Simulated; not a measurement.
# Dielectric response of SrZrO3 (001), SrO faces films, part 5 of 5

Wanted: ε of perovskite SrZrO3 (001), SrO faces by finite fields on slabs, and the band edges against the vacuum where run.

Plane-wave DFT, PBE, built-in PAW (set soft_1); PAW set soft_1 (the session's first sound run).

So far. Step 24 (The bulk with HSE06): The gap is 4.96 eV. Step 25 (Band edges against the vacuum, levels HSE06): The program warns that the averaged potential varies by 0.37 eV in the slab's middle, which these edges carry as an error.

### 26. Varying the input

This step: plane-wave DFT, PBE, built-in PAW (set soft_1).

System of this step: SrZrO3 (001), SrO faces, 2 units. The cell holds 12 atoms: 3 Sr, 7 O and 2 Zr. Its edges and angles: a = 4.100 Å, b = 4.100 Å, c = 26.200 Å, α = 90.0°, β = 90.0°, γ = 90.0°. It derives from SrZrO3 (perovskite SrZrO3). Vacuum lies along c.

A run with a changed input: it repeats the earlier run at 0.1 V/Å, 2 units with scf.occupations.method from fixed to fermi_dirac, scf.occupations.width to 0.15, basis.ecutrho_ratio to 4 and basis.ecutwfc to 600 eV.

Contents of input.yaml:

```yaml
crystal:
  lattice:
    - [4.1, 0.0, 0.0]
    - [0.0, 4.1, 0.0]
    - [0.0, 0.0, 26.2]
  atoms:
    - { symbol: Sr, position: [0.0, 0.0, 0.3491296741] }
    - { symbol: O, position: [0.5, 0.5, 0.33907392] }
    - { symbol: Zr, position: [0.5, 0.5, 0.417897764] }
    - { symbol: O, position: [0.0, 0.5, 0.4194453462] }
    - { symbol: O, position: [0.5, 0.0, 0.4194453462] }
    - { symbol: Sr, position: [0.0, 0.0, 0.5000000045] }
    - { symbol: O, position: [0.5, 0.5, 0.5000000043] }
    - { symbol: Zr, position: [0.5, 0.5, 0.5821022334] }
    - { symbol: O, position: [0.0, 0.5, 0.5805546476] }
    - { symbol: O, position: [0.5, 0.0, 0.5805546476] }
    - { symbol: Sr, position: [0.0, 0.0, 0.6508703335] }
    - { symbol: O, position: [0.5, 0.5, 0.6609260785] }
kpoints:
  mp_grid: { grid: [6, 6, 1] }
hamiltonian:
  xc: pbe
  pseudopotentials: { kind: paw, paw: { folder: soft_1 } }
scf:
  occupations: { method: fermi_dirac, width: 0.15 }
  convergence: { dr2_threshold: 1.0e-10 }
efield:
  axis: 3
  dipole_correction: true
  ramp_position: 0.97
  ramp_width: 0.06
  amplitude: 0.1
output:
  write_potential: true
  write_density: true
  volumetric_format: npy
basis:
  ecutrho_ratio: 4
  ecutwfc: "600 eV"
```

Started as:

```console
> dft run input.yaml --threads 4 --pin off --max-ram 8192MiB --backend cpu --events-out ev --progress --plain --runs-dir out
```

Numbers of over 12 decimals in the logs are rounded to 6 here.

The program printed:

```text
band count auto-derived: 62 (N_el = 96.0; filled up to band 48; 60 by the electrons, moments and atoms)
[...]
Crystal: 12 atoms, lattice volume = 440.422 Å³
Basis set: ecut = 600 eV, 14725 PW (Γ)
Bands: 62, of which v1, the nominal top of the filled ones, is band 48 counted from 1 (47 counted from 0)
Symmetry: 8 space group operations
k-points: 10 of 36
[...]
SCF iter   1: F=—  HF=-23006.783540 eV  |F-HF|=—  |Δ(HF+E_count)|=         —  Δρ=1.04e-1  dr2=5.49e1  ethr=3.10e-3  p=0.106 e·Å  D=4.36e-2 V/Å  ΔV_dip=-1.14 eV  dr2_dipole=2.13e-3  V_vac-E_F(+/−)=9.84/8.58 eV  ⟨swp⟩=14.8  Hψ=4079  notcnv=0
[...]
SCF iter  16: F=-22991.431236 eV  HF=-22991.431236 eV  |F-HF|=1.09e-11  |Δ(HF+E_count)|=  1.38e-10  Δρ=9.07e-8  dr2=2.51e-11  ethr=1.00e-12  p=0.082 e·Å  D=3.36e-2 V/Å  ΔV_dip=-0.88 eV  dr2_dipole=3.60e-14  V_vac-E_F(+/−)=3.42/1.90 eV  ⟨swp⟩=23.8  Hψ=3724  notcnv=0
SCF 1 converged in 16 iterations: F = -22991.431236 eV  dr2 = 2.51e-11
[...]
SCF converged after 16 iterations
Free energy (F): -22991.431236 eV
[...]
Internal energy: -22991.431139 eV  (E = F + TS)
E sigma→0 (E₀):  -22991.431187 eV
Entropy (-TS):   -0.000097 eV (-0.008 meV/atom)
Fermi energy:    2.686525 eV
Dipole field:    D = 0.033624 V/Å  (p = 0.081838 e·Å, saw-weighted, corrected)
Work function:   not extracted (applied field tilts the vacuum); planar V_es + V_field profile in the machine report
[...]
--- Band table (eV; the first three rows and the last of 10) ---
  k-point 0: bands = [... 44 lower, 0.4225, 0.7163, 0.7163, 0.8717, 3.9555, 4.2236, 4.3858, 4.3962, ... 10 higher]
  k-point 1: bands = [... 44 lower, 0.3897, 0.5123, 0.6594, 0.9425, 4.2074, 4.6347, 4.8423, 4.9974, ... 10 higher]
  k-point 2: bands = [... 44 lower, 0.4736, 0.5667, 0.7768, 0.9368, 4.8602, 5.2761, 5.2945, 6.0622, ... 10 higher]
  k-point 9: bands = [... 44 lower, 0.5711, 0.8625, 0.8625, 0.8654, 6.4176, 6.4176, 6.6329, 6.6329, ... 10 higher]
```

It took 8.8 s on 4 threads of AMD EPYC 9B45 (Zen 5), shared host; peak memory 1.5 GiB.

Numbers from this step:

```yaml
dipole_along_the_normal: 0.08184 e·Å
```

```csv
quantity,this run,earlier run,difference
dipole along the normal (e·Å),0.08184,0.08179,5.1e-5
```

The dipole moves by under 0.5 % or 5e-5 e·Å. The run took 16 SCF cycles against 15.

### 27. A changed input: crystal.symmetry = {"detect": false}

Another changed input: it repeats the earlier run at 0.1 V/Å, 2 units with crystal.symmetry to detect: false.

Edit input.yaml of step 26 so:

```diff
@@ -18,2 +18,3 @@
     - { symbol: O, position: [0.5, 0.5, 0.6609260785] }
+  symmetry: { detect: false }
 kpoints:
@@ -24,3 +25,3 @@
 scf:
-  occupations: { method: fermi_dirac, width: 0.15 }
+  occupations: { method: fixed }
   convergence: { dr2_threshold: 1.0e-10 }
@@ -36,4 +37 @@
   volumetric_format: npy
-basis:
-  ecutrho_ratio: 4
-  ecutwfc: "600 eV"
```

The program printed:

```text
[...]
Crystal: 12 atoms, lattice volume = 440.422 Å³
Basis set: ecut = 420 eV, 8591 PW (Γ)
Bands: 60, of which v1, the nominal top of the filled ones, is band 48 counted from 1 (47 counted from 0)
Symmetry: 1 space group operations
k-points: 20 of 36 (time reversal used)
[...]
SCF iter   1: F=—  HF=-23006.763435 eV  |F-HF|=—  |Δ(HF+E_count)|=         —  Δρ=1.03e-1  dr2=5.46e1  ethr=3.10e-3  p=0.106 e·Å  D=4.36e-2 V/Å  ΔV_dip=-1.14 eV  dr2_dipole=2.11e-3  V_vac-E_F(+/−)=12.97/11.72 eV  ⟨swp⟩=6.7  Hψ=5074  notcnv=0  defer=176
[...]
SCF iter  15: F=-22991.407602 eV  HF=-22991.407602 eV  |F-HF|=5.82e-11  |Δ(HF+E_count)|=  1.49e-10  Δρ=1.28e-7  dr2=4.58e-11  ethr=1.00e-12  p=0.082 e·Å  D=3.36e-2 V/Å  ΔV_dip=-0.88 eV  dr2_dipole=1.69e-14  V_vac-E_F(+/−)=5.14/3.63 eV  ⟨swp⟩=26.6  Hψ=8572  notcnv=0
SCF 1 converged in 15 iterations: F = -22991.407602 eV  dr2 = 4.58e-11
[...]
SCF converged after 15 iterations
[...]
Free energy (F): -22991.407602 eV
[...]
Internal energy: -22991.407602 eV  (E = F + TS)
E sigma→0 (E₀):  -22991.407602 eV
Fermi energy:    0.962896 eV
Dipole field:    D = 0.033603 V/Å  (p = 0.081787 e·Å, saw-weighted, corrected)
Work function:   not extracted (applied field tilts the vacuum); planar V_es + V_field profile in the machine report
[...]
--- Band table (eV; the first three rows and the last of 20) ---
  k-point 0: bands = [... 44 lower, 0.4227, 0.7165, 0.7165, 0.8722, 3.9563, 4.2237, 4.3864, 4.3963, ... 8 higher]
  k-point 1: bands = [... 44 lower, 0.3897, 0.5125, 0.6598, 0.9430, 4.2082, 4.6353, 4.8423, 4.9974, ... 8 higher]
  k-point 2: bands = [... 44 lower, 0.4737, 0.5671, 0.7769, 0.9372, 4.8609, 5.2767, 5.2945, 6.0617, ... 8 higher]
  k-point 19: bands = [... 44 lower, 0.5709, 0.8625, 0.8625, 0.8659, 6.4175, 6.4175, 6.6330, 6.6330, ... 8 higher]
```

It took 8.2 s on 4 threads; peak memory 1.2 GiB; 32 s of CPU time.

Numbers from this step:

```yaml
gap_on_the_k_mesh: 2.993 eV
dipole_along_the_normal: 0.08179 e·Å
```

```csv
quantity,this run,earlier run,difference
dipole along the normal (e·Å),0.08179,0.08179,-9.6e-9
gap on the k-mesh (eV),2.993,2.993,-3.0e-7
```

Nothing in the table moves by 0.01 in its unit (for the dipole 0.5 % and 5e-5 e·Å).

### 28. Results

```
electronic ε from the thickness series : 4.46
local electronic ε, middle of 5 units  : 4.55
ionisation energy, levels by PBE       : 4.25 eV
electron affinity, levels by PBE       : 0.803 eV
ionisation energy, levels by HSE06     : 5.28 eV
electron affinity, levels by HSE06     : 0.323 eV
```

In words: The films give an electronic ε of 4.46; a static ε was not obtained. The slope of the series and the field inside the thickest film give 4.46 and 4.55, in agreement. With relaxed atoms the series gives no finite ε: the film is polar, near an instability or conducts. HSE06 levels deepen the valence edge by 1.03 eV on the same PBE surface dipole. The alignment warns that the averaged potential still varies by 0.37 eV in the slab's middle, which the band edges carry as an error. The in-plane lattice constants are held at typed bulk values. Semilocal functionals tend to overestimate the electronic ε a little.

[Logs are printed without paths, hosts, clocks, repeated set-up lines and the standing remarks that a program may print on its own settings, such as how far it seeks lower states.]

[Hosts, paths, dates, database ids (printed as entryN), source tags and the programs' standing remarks are cut or masked in the printed files.]

[Maps of the electrostatic potential energy from the program leave out the sawtooth potential of an applied field or a dipole correction, so their vacuum need not be flat; planar profiles and work functions include it.]
